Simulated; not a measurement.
# LiF (model cell, started as zinc blende): from the cell to its phonons, part 3 of 3

How does LiF (model cell, started as zinc blende) vibrate, and is this structure a minimum?

DFT PBEsol, scalar-relativistic, plane waves, PAW; PAW set soft_1.

So far. Step 4 (Relaxing to small forces for the phonons): The forces vanish by symmetry and the pressure is -0.001 GPa, within the tolerances set. The cell now holds 10.01 Å³/atom. Step 5 (Linear response at the zone centre): Before it was imposed, the acoustic sum rule was missed by 1.4e-5 eV/Å² and the charge sum rule by 8.4e-7 e. Small misses are needed for a sound result but don't prove that mesh and cutoff are converged. The relaxed cell has a = 4.310 Å (conventional setting).

The structure was built from a prototype and need not be the compound's stable phase.

### 6. The dispersion (continued)

The partial phonon density of states has structure finer than the step of the table below, so its rows give means over 25 cm⁻¹, whole bins alone (the curve runs from -10 to 686 cm⁻¹). Peaks (cm⁻¹: height): F 191.4: 0.0124, 309.6: 0.0179, 436.5: 0.0205; Li 436.5: 0.0702, 545.9: 0.0105.

Phonopy on the run's constants, 21x21x21 mesh, Gaussian sigma 5.0 cm-1. Interpolated from a 4×4×4 q mesh. Table of partial phonon density of states by wavenumber; means over each step; values in 1/cm⁻¹/cell:

| wavenumber (cm⁻¹) | F | Li |
| --- | --- | --- |
| 25 | 2.9e-4 | 1.1e-4 |
| 50 | 0.00104 | 3.7e-4 |
| 75 | 0.00226 | 7.8e-4 |
| 100 | 0.00434 | 0.00143 |
| 125 | 0.00860 | 0.00268 |
| 150 | 0.0104 | 0.00301 |
| 175 | 0.0114 | 0.00299 |
| 200 | 0.0121 | 0.00278 |
| 225 | 0.00949 | 0.00188 |
| 250 | 0.00859 | 0.00146 |
| 275 | 0.00705 | 0.00106 |
| 300 | 0.0123 | 9.0e-4 |
| 325 | 0.0107 | 3.5e-4 |
| 350 | 0.00160 | 2.1e-5 |
| 375 | 0 | 0 |
| 400 | 4.6e-7 | 9.2e-7 |
| 425 | 0.00632 | 0.0210 |
| 450 | 0.00882 | 0.0351 |
| 475 | 0.00103 | 0.00789 |
| 500 | 9.4e-5 | 0.00441 |
| 525 | 2.5e-4 | 0.00830 |
| 550 | 5.7e-4 | 0.00930 |
| 575 | 8.2e-4 | 0.00635 |
| 600 | 8.7e-4 | 0.00411 |
| 625 | 7.5e-4 | 0.00268 |
| 650 | 3.5e-4 | 0.00104 |

Second derivatives of the energy by pair, one row for each kind of neighbour of each atom listed. Each entry sums the pair over the periodic images of the supercell that the q mesh stands for, and in a polar crystal it holds the long-range dipole part too. Force constants by pair, by row:

| atom | neighbour | distance (Å) | third of the trace (eV/Å²) | along the pair's line (eV/Å²) |
| --- | --- | --- | --- | --- |
| Li1 | itself | 0 | 5.221 | – |
| Li1 | F | 1.866 | -1.211 | -2.218 |
| Li1 | Li | 3.048 | -0.0443 | -0.636 |
| Li1 | F | 3.574 | 0.0085 | 0.3134 |
| Li1 | Li | 4.31 | -0.01 | -0.1709 |
| Li1 | F | 4.697 | 0.0404 | 0.2007 |
| Li1 | Li | 5.279 | -0.028 | -0.1245 |
| Li1 | F | 5.599 | 0.0134 | 0.0791 |
| Li1 | F | 5.599 | 0.02 | 0.0858 |
| F2 | itself | 0 | 5.612 | – |
| F2 | Li | 1.866 | -1.211 | -2.218 |
| F2 | F | 3.048 | -0.084 | -0.693 |
| F2 | Li | 3.574 | 0.0085 | 0.3134 |
| F2 | F | 4.31 | -0.0088 | -0.1587 |
| F2 | Li | 4.697 | 0.0404 | 0.2007 |
| F2 | F | 5.279 | -0.022 | -0.1146 |
| F2 | Li | 5.599 | 0.02 | 0.0858 |
| F2 | Li | 5.599 | 0.0134 | 0.0791 |

Harmonic thermodynamic functions per atom, from the density of states. Interpolated from a 4×4×4 q mesh. Thermodynamic functions, by row:

| T (K) | F_vib (meV/atom) | S (J/mol-atom/K) | C_V (J/mol-atom/K) |
| --- | --- | --- | --- |
| 0 | 64.43 | 0 | 0 |
| 50 | 64.32 | 0.787 | 2.062 |
| 100 | 63.22 | 3.715 | 7.012 |
| 200 | 55.46 | 11.34 | 15.25 |
| 300 | 39.93 | 18.43 | 19.5 |
| 400 | 17.66 | 24.36 | 21.58 |
| 500 | -10.22 | 29.31 | 22.69 |
| 600 | -42.83 | 33.51 | 23.34 |
| 700 | -79.48 | 37.13 | 23.74 |
| 800 | -119.7 | 40.33 | 24.01 |
| 900 | -162.9 | 43.16 | 24.2 |
| 1000 | -209 | 45.72 | 24.34 |

Harmonic mean-square displacement, third of the trace. Interpolated from a 4×4×4 q mesh. Mean square displacements, by row:

| T (K) | Li1 U_eq (Å²) | F2 U_eq (Å²) |
| --- | --- | --- |
| 0 | 0.00688 | 0.00438 |
| 100 | 0.00838 | 0.00603 |
| 300 | 0.01533 | 0.01352 |
| 600 | 0.028 | 0.02602 |

Symmetry leaves 8 wavevectors to solve. The lowest mode among them, the acoustic zeros apart, lies at q = (0, 0, 0.25) and is real, 85.5 cm⁻¹.

### 7. Another isotope

An isotope changes the mass and not the force constants, so no new electronic calculation is needed; the shifts show which modes move this element.

The same force constants with the mass of Li changed from 6.940 to 6.015 u (phonopy, no LO-TO term). Both lists are sorted by frequency; levels can cross, so a row need not hold one and the same mode. Modes under 3 cm⁻¹ are left out. Isotope shifts, by row:

| q | rank | natural mass (cm⁻¹) | changed mass (cm⁻¹) |
| --- | --- | --- | --- |
| 0 0 0 | 4 | 432.3 | 456 |
| 0 0 0 | 5 | 432.3 | 456 |
| 0 0 0 | 6 | 432.3 | 456 |
| 0 0 0.25 | 1 | 85.52 | 87.01 |
| 0 0 0.25 | 2 | 85.52 | 87.01 |
| 0 0 0.25 | 3 | 225.1 | 228.2 |
| 0 0 0.25 | 4 | 433.3 | 457.5 |
| 0 0 0.25 | 5 | 433.3 | 457.5 |
| 0 0 0.25 | 6 | 620.8 | 657.8 |
| 0 0 -0.5 | 1 | 121.2 | 123.1 |
| 0 0 -0.5 | 2 | 121.2 | 123.1 |
| 0 0 -0.5 | 3 | 348.2 | 348.3 |
| 0 0 -0.5 | 4 | 434.2 | 459 |
| 0 0 -0.5 | 5 | 434.2 | 459 |
| 0 0 -0.5 | 6 | 563.6 | 605.2 |
| 0 0.25 0.25 | 1 | 142.3 | 144.5 |
| 0 0.25 0.25 | 2 | 142.3 | 144.5 |
| 0 0.25 0.25 | 3 | 208.1 | 211.1 |
| 0 0.25 0.25 | 4 | 438.1 | 463.4 |
| 0 0.25 0.25 | 5 | 438.1 | 463.4 |
| 0 0.25 0.25 | 6 | 617.7 | 654.3 |

A mode of this element alone would shift by +7.41 %. The highest zone-centre frequency without the field goes from 432.3 to 456.0 cm⁻¹ (+5.5 %). The product of the frequency ratios over all optical modes at Γ is 1.174; the product rule, (m/m′)^(3k/2) (M′/M)^(3/2) with k = 1 such atoms and M the mass of the cell, gives 1.174.

### 8. What came out

```json
{"space group after relaxation (within 0.01 Å)": "F-43m", "volume per atom": "10.0 Å³", "gap on the k-mesh": "7.68 eV", "highest optical mode at the zone centre (no LO-TO term)": "432 cm⁻¹", "top of the zone-centre spectrum with the field": "658 cm⁻¹", "lowest optical zone-centre mode": "432 cm⁻¹", "mean high-frequency dielectric constant": "1.90", "mean static dielectric constant": "4.41", "largest Born charge (third of the trace)": "0.984 e", "lowest mode on the q mesh (acoustic modes at Γ apart)": "85.5 cm⁻¹", "highest frequency on the path or at a solved wavevector": "658 cm⁻¹", "zero-point energy per atom": "64.4 meV", "heat capacity at 300 K": "19.5 J/(mol atoms K)", "vibrational entropy at 300 K": "18.4 J/(mol atoms K)", "Debye temperature (second moment)": "703 K", "imaginary modes on the 4×4×4 q mesh": "none"}
```

In words: The structure is a minimum as far as tested: no mode is imaginary at the 8 irreducible wavevectors of the 4×4×4 mesh, and the softest away from the acoustic zeros lies at 86 cm⁻¹. Without the field, the optical modes at Γ form one degenerate level at 432 cm⁻¹. The highest mode in this list at Γ, 432.3 cm⁻¹, is mostly motion of Li (73 % of the kinetic energy). With the macroscopic field of the longitudinal modes the top of the zone-centre spectrum lies at 658 cm⁻¹, against 432 cm⁻¹ without it. Lattice motion raises the mean dielectric constant from 1.904 to 4.409. The strongest infrared line is at 432 cm⁻¹. Averaged over orientations, the strongest Raman line at 532 nm and 300 K is at 432 cm⁻¹, among the modes without the field; their longitudinal partners can be Raman active too. On the path and the mesh, the widest gap between branches runs from 348 to 432 cm⁻¹. The program warns that the interpolation holds no quadrupole term, so branches close to Γ can be off in this crystal. The PAW files were made for PBE and serve the other functionals too. The starting cell was built on a prototype and not taken from a measurement, so the phase need not exist. These are harmonic frequencies at zero temperature: anharmonic shifts, linewidths and thermal expansion are left out.

The run (DFPT phonons, PBEsol, LiF, 2 atoms, k-mesh 8×8×8, cutoff 420 eV, q-mesh 4×4×4) took 21 s on 4 threads of Arm Neoverse V1, shared host.

[Logs are printed without paths, hosts, clocks, repeated set-up lines and the standing remarks that a program may print on its own settings, such as how far it seeks lower states.]

[Hosts, paths, dates, database ids (printed as entryN), source tags and the programs' standing remarks are cut or masked in the printed files.]
